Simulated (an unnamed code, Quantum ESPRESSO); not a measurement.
# Band offsets of the CuI/MgSe(110) superlattice, 5 + 5 layers, a = 5.914 Å, part 2 of 8

Aim: valence and conduction offsets of the CuI/MgSe(110) superlattice, 5 + 5 layers, a = 5.914 Å from the line-up of mean potentials.

Quantum ESPRESSO 7.5; plane-wave DFT, LDA, GBRV ultrasoft pseudopotentials; cross-check by the unnamed code with PAW datasets.

So far: Set-up; The superlattice in the unnamed code, atoms held.

## (3) SCF with pw.x of bulk CuI

Each bulk is run alone at the common lattice constant, to place its band edges against its own mean potential.

Level of this step: plane-wave DFT, LDA, GBRV ultrasoft pseudopotentials (Quantum ESPRESSO 7.5).

System of this step: CuI, zinc blende at a = 5.914 Å. The structure is cubic, space group F-43m (No. 216). The conventional cell has a = 5.914 Å, b = 5.914 Å, c = 5.914 Å, α = 90.00°, β = 90.00°, γ = 90.00°. Nearest to Cu lie 4 I at 2.56 Å. Nearest to I lie 4 Cu at 2.56 Å. Farther neighbours and most contacts between anions are not listed.

a.in reads:

```
&control
  prefix = 'a'
  outdir = './out'
  pseudo_dir = './pseudo'
  calculation = 'scf'
  tprnfor = .true.
/
&system
  ibrav = 0
  nat = 4
  ntyp = 2
  ecutwfc = 40
  ecutrho = 200
  occupations = 'smearing'
  smearing = 'fd'
  degauss = 0.002
/
&electrons
  conv_thr = 1e-07
  mixing_beta = 0.5
  electron_maxstep = 120
/
ATOMIC_SPECIES
  Cu  63.5460  cu_lda_v1.2.uspp.F.UPF
  I   126.9045  i_lda_v1.uspp.F.UPF
CELL_PARAMETERS angstrom
  5.91400000000000 0.00000000000000 0.00000000000000
  0.00000000000000 4.18182950393724 0.00000000000000
  0.00000000000000 0.00000000000000 4.18182950393724
ATOMIC_POSITIONS crystal
  Cu  0.000000000000 0.000000000000 0.000000000000
  I   0.250000000000 0.500000000000 0.000000000000
  Cu  0.500000000000 0.500000000000 0.500000000000
  I   0.750000000000 0.000000000000 0.500000000000
K_POINTS automatic
  6 8 8 0 0 0
```

Run with:

```sh
OMP_NUM_THREADS=1 mpirun -n 4 pw.x -nk 4 -in a.in > a.out
```

The program printed:

```text
Program PWSCF v.7.5 starts
[citation notice left out]

     Parallel version (MPI & OpenMP), running on       4 processor cores
     Number of MPI processes:                 4
     Threads/MPI process:                     1

     MPI processes distributed on     1 nodes
[...]
Current dimensions of program PWSCF are:
     Max number of different atomic species (ntypx) = 10
     Max number of k-points (npk) =  40000
     Max angular momentum in pseudopotentials (lmaxx) =  4
     Found identity + ( -0.5000 -0.5000 -0.5000) symmetry
     This is a supercell, fractional translations are disabled
     Message from routine setup:
     using ibrav=0 with symmetry is DISCOURAGED, use correct ibrav instead

     K-points division:     npool     =       4
     Subspace diagonalization in iterative solution of the eigenvalue problem:
     a serial algorithm will be used

     G-vector sticks info
     --------------------
     sticks:   dense  smooth     PW     G-vecs:    dense   smooth      PW
     Sum        1401    1119    337                33295    23901    3953

     Using Slab Decomposition

     bravais-lattice index     =            0
     lattice parameter (alat)  =      11.1758  a.u.
     unit-cell volume          =     697.9279 (a.u.)^3
     number of atoms/cell      =            4
     number of atomic types    =            2
     number of electrons       =        52.00
     number of Kohn-Sham states=           31
     kinetic-energy cutoff     =      40.0000  Ry
     charge density cutoff     =     200.0000  Ry
     scf convergence threshold =      1.0E-07
     mixing beta               =       0.5000
     number of iterations used =            8  plain     mixing
     Exchange-correlation= SLA  PZ   NOGX NOGC
                           (   1   1   0   0   0   0   0)

     celldm(1)=  11.175840  celldm(2)=   0.000000  celldm(3)=   0.000000
     celldm(4)=   0.000000  celldm(5)=   0.000000  celldm(6)=   0.000000

     crystal axes: (cart. coord. in units of alat)
               a(1) = (   1.000000   0.000000   0.000000 )
               a(2) = (   0.000000   0.707107   0.000000 )
               a(3) = (   0.000000   0.000000   0.707107 )

     reciprocal axes: (cart. coord. in units 2 pi/alat)
               b(1) = (  1.000000  0.000000  0.000000 )
               b(2) = (  0.000000  1.414214  0.000000 )
               b(3) = (  0.000000  0.000000  1.414214 )

     PseudoPot. # 1 for Cu read from file:
     ./pseudo/cu_lda_v1.2.uspp.F.UPF
     Pseudo is Ultrasoft + core correction, Zval = 19.0
     Generated by new atomic code, or converted to UPF format
     Using radial grid of  867 points,  6 beta functions with:
                l(1) =   0
                l(2) =   0
                l(3) =   1
                l(4) =   1
                l(5) =   2
                l(6) =   2
     Q(r) pseudized with  8 coefficients,  rinner =    1.150   1.150   1.150
                                                       1.150   1.150

     PseudoPot. # 2 for I  read from file:
     ./pseudo/i_lda_v1.uspp.F.UPF
     Pseudo is Ultrasoft + core correction, Zval =  7.0
     Generated by new atomic code, or converted to UPF format
     Using radial grid of  893 points,  6 beta functions with:
                l(1) =   0
                l(2) =   0
                l(3) =   1
                l(4) =   1
                l(5) =   2
                l(6) =   2
     Q(r) pseudized with  8 coefficients,  rinner =    1.500   1.500   1.500
                                                       1.500   1.500

     atomic species   valence    mass     pseudopotential
     Cu               19.00    63.54600     Cu( 1.00)
     I                 7.00   126.90450     I ( 1.00)

      8 Sym. Ops. (no inversion) found

   Cartesian axes

     site n.     atom                  positions (alat units)
         1        Cu     tau(   1) = (   0.0000000   0.0000000   0.0000000  )
         2        I      tau(   2) = (   0.2500000   0.3535534   0.0000000  )
         3        Cu     tau(   3) = (   0.5000000   0.3535534   0.3535534  )
         4        I      tau(   4) = (   0.7500000   0.0000000   0.3535534  )

     number of k points=    60  Fermi-Dirac smearing, width (Ry)=  0.0020
                       cart. coord. in units 2pi/alat
        k(    1) = (   0.0000000   0.0000000   0.0000000), wk =   0.0052083
        k(    2) = (   0.0000000   0.0000000   0.1767767), wk =   0.0208333
        k(    3) = (   0.0000000   0.0000000   0.3535534), wk =   0.0208333
        k(    4) = (   0.0000000   0.0000000   0.5303301), wk =   0.0208333
        k(    5) = (   0.0000000   0.0000000  -0.7071068), wk =   0.0104167
        k(    6) = (   0.0000000   0.1767767   0.1767767), wk =   0.0208333
        k(    7) = (   0.0000000   0.1767767   0.3535534), wk =   0.0416667
        k(    8) = (   0.0000000   0.1767767   0.5303301), wk =   0.0416667
        k(    9) = (   0.0000000   0.1767767  -0.7071068), wk =   0.0208333
        k(   10) = (   0.0000000   0.3535534   0.3535534), wk =   0.0208333
[...]
k(   60) = (  -0.5000000  -0.7071068  -0.7071068), wk =   0.0052083

     Dense  grid:    33295 G-vectors     FFT dimensions: (  54,  36,  36)

     Smooth grid:    23901 G-vectors     FFT dimensions: (  45,  32,  32)

     Check: negative core charge=   -0.000003

     Initial potential from superposition of free atoms

     starting charge      49.9998, renormalised to      52.0000
     Starting wfcs are   34 randomized atomic wfcs

     Self-consistent Calculation

     iteration #  1     ecut=    40.00 Ry     beta= 0.50
     Davidson diagonalization with overlap
     ethr =  1.00E-02,  avg # of iterations =  4.0

     total energy              =    -935.00344858 Ry
     estimated scf accuracy    <       2.84530298 Ry

     iteration #  2     ecut=    40.00 Ry     beta= 0.50
[...]
total energy              =    -936.01878931 Ry
     estimated scf accuracy    <       4.76318719 Ry

     iteration #  3     ecut=    40.00 Ry     beta= 0.50
[...]
total energy              =    -936.33980760 Ry
     estimated scf accuracy    <       0.43774216 Ry

     iteration #  4     ecut=    40.00 Ry     beta= 0.50
[...]
total energy              =    -936.44043566 Ry
     estimated scf accuracy    <       0.26081061 Ry

     iteration #  5     ecut=    40.00 Ry     beta= 0.50
[...]
total energy              =    -936.52344298 Ry
     estimated scf accuracy    <       0.05150514 Ry

     iteration #  6     ecut=    40.00 Ry     beta= 0.50
[...]
total energy              =    -936.51393715 Ry
     estimated scf accuracy    <       0.05518323 Ry

     iteration #  7     ecut=    40.00 Ry     beta= 0.50
[...]
total energy              =    -936.51596700 Ry
     estimated scf accuracy    <       0.01513220 Ry

     iteration #  8     ecut=    40.00 Ry     beta= 0.50
[...]
total energy              =    -936.51242697 Ry
     estimated scf accuracy    <       0.01272333 Ry

     iteration #  9     ecut=    40.00 Ry     beta= 0.50
[...]
total energy              =    -936.51444053 Ry
     estimated scf accuracy    <       0.00011242 Ry

     iteration # 10     ecut=    40.00 Ry     beta= 0.50
[...]
total energy              =    -936.51463124 Ry
     estimated scf accuracy    <       0.00016521 Ry

     iteration # 11     ecut=    40.00 Ry     beta= 0.50
[...]
total energy              =    -936.51459138 Ry
     estimated scf accuracy    <       0.00011771 Ry

     iteration # 12     ecut=    40.00 Ry     beta= 0.50
[...]
total energy              =    -936.51461182 Ry
     estimated scf accuracy    <       0.00000028 Ry

     iteration # 13     ecut=    40.00 Ry     beta= 0.50
[...]
total energy              =    -936.51461750 Ry
     estimated scf accuracy    <       0.00001239 Ry

     iteration # 14     ecut=    40.00 Ry     beta= 0.50
[...]
total energy              =    -936.51461575 Ry
     estimated scf accuracy    <       0.00002407 Ry

     iteration # 15     ecut=    40.00 Ry     beta= 0.50
[...]
total energy              =    -936.51461333 Ry
     estimated scf accuracy    <       0.00001371 Ry

     iteration # 16     ecut=    40.00 Ry     beta= 0.50
[...]
total energy              =    -936.51461377 Ry
     estimated scf accuracy    <       0.00000225 Ry

     iteration # 17     ecut=    40.00 Ry     beta= 0.50
[...]
total energy              =    -936.51461384 Ry
     estimated scf accuracy    <       0.00000123 Ry

     iteration # 18     ecut=    40.00 Ry     beta= 0.50
[...]
total energy              =    -936.51461339 Ry
     estimated scf accuracy    <       0.00000133 Ry

     iteration # 19     ecut=    40.00 Ry     beta= 0.50
[...]
End of self-consistent calculation

          k = 0.0000 0.0000 0.0000 (  2983 PWs)   bands (ev):

  -103.8137-103.8137 -61.6887 -61.6885 -61.6885 -61.6883 -61.6883 -61.6883
    -7.3248  -6.4296   1.1043   3.1041   3.1041   3.1441   3.1441   3.1441
     4.8654   4.9134   4.9134   4.9834   5.0109   5.3338   5.3338   7.1545
     7.1545   7.1545   8.2832   9.6079   9.9332  11.9263  11.9263

          k = 0.0000 0.0000 0.1768 (  2966 PWs)   bands (ev):

  -103.8137-103.8137 -61.6887 -61.6885 -61.6885 -61.6884 -61.6883 -61.6883
    -7.2668  -6.4296   1.2000   2.8562   2.9512   3.1180   3.1363   3.1569
     4.8273   4.9012   4.9144   4.9698   4.9862   5.3421   5.4183   6.6181
     6.9427   7.1069   8.9048   9.8147  10.4475  11.7479  12.0300

          k = 0.0000 0.0000 0.3536 (  2972 PWs)   bands (ev):

  -103.8137-103.8137 -61.6886 -61.6885 -61.6885 -61.6884 -61.6884 -61.6884
    -7.1069  -6.4463   1.4517   2.3647   2.4766   3.0820   3.1529   3.1868
     4.7581   4.8752   4.9220   4.9400   5.0719   5.3122   5.6399   5.9891
     6.4058   6.9537   9.7295  10.0838  11.6932  11.8334  12.3233

          k = 0.0000 0.0000 0.5303 (  2992 PWs)   bands (ev):

  -103.8137-103.8137 -61.6886 -61.6885 -61.6885 -61.6884 -61.6884 -61.6884
    -6.8876  -6.5184   1.6318   1.9730   2.2059   2.9038   3.1918   3.2126
     4.7960   4.8577   4.8957   4.9400   5.2358   5.2550   5.5357   5.8346
     5.9601   6.6856  10.3650  10.4321  12.0961  12.5562  12.7620

          k = 0.0000 0.0000-0.7071 (  3012 PWs)   bands (ev):

  -103.8137-103.8137 -61.6886 -61.6886 -61.6885 -61.6884 -61.6884 -61.6884
    -6.6719  -6.6719   1.6745   1.6745   2.5591   2.5591   3.2156   3.2156
     4.8647   4.8647   4.9117   4.9117   5.2619   5.2619   5.4662   5.4662
     6.3318   6.3318  10.6465  10.6465  12.3680  12.3680  13.0005

          k = 0.0000 0.1768 0.1768 (  2951 PWs)   bands (ev):

  -103.8137-103.8137 -61.6886 -61.6885 -61.6885 -61.6884 -61.6884 -61.6883
    -7.2101  -6.4271   1.2928   2.7221   2.8057   3.0523   3.1348   3.1348
     4.8504   4.8760   4.8869   4.9276   5.0065   5.2621   5.5065   6.4823
     6.7801   6.7802   9.4164  10.3533  10.6341  11.2082  12.5623

[...]
the Fermi energy is     7.7439 ev

!    total energy              =    -936.51461361 Ry
     estimated scf accuracy    <       0.00000001 Ry
     smearing contrib. (-TS)   =      -0.00000000 Ry
     internal energy E=F+TS    =    -936.51461361 Ry

     The total energy is F=E-TS. E is the sum of the following terms:
     one-electron contribution =    -818.70623711 Ry
     hartree contribution      =     428.37372061 Ry
     xc contribution           =    -171.60472983 Ry
     ewald contribution        =    -374.57736728 Ry

     convergence has been achieved in  19 iterations

     Forces acting on atoms (cartesian axes, Ry/au):

     atom    1 type  1   force =     0.00000000    0.00000000    0.00000000
     atom    2 type  2   force =    -0.00000053    0.00000000    0.00000000
     atom    3 type  1   force =     0.00000000    0.00000000    0.00000000
     atom    4 type  2   force =     0.00000053    0.00000000    0.00000000

     Total force =     0.000001     Total SCF correction =     0.000008
     SCF correction compared to forces is large: reduce conv_thr to get better values

[...]
=------------------------------------------------------------------------------=
   JOB DONE.
=------------------------------------------------------------------------------=
```

Read from the output:

| Property | Result |
| --- | --- |
| free energy | -12741.9304 eV |
| Fermi energy | 7.744 eV |

The run needed 19 iterations to bring the estimated error under 1e-07 Ry.

[end of part 2 of 8]

[Logs are printed without paths, hosts, clocks, repeated set-up lines and the standing remarks that a program may print on its own settings, such as how far it seeks lower states.]

[Hosts, paths, dates, database ids (printed as entryN), source tags and the programs' standing remarks are cut or masked in the printed files.]

[Maps of the electrostatic potential energy from the unnamed code leave out the sawtooth potential of an applied field or a dipole correction, so their vacuum need not be flat; planar profiles and work functions include it.]
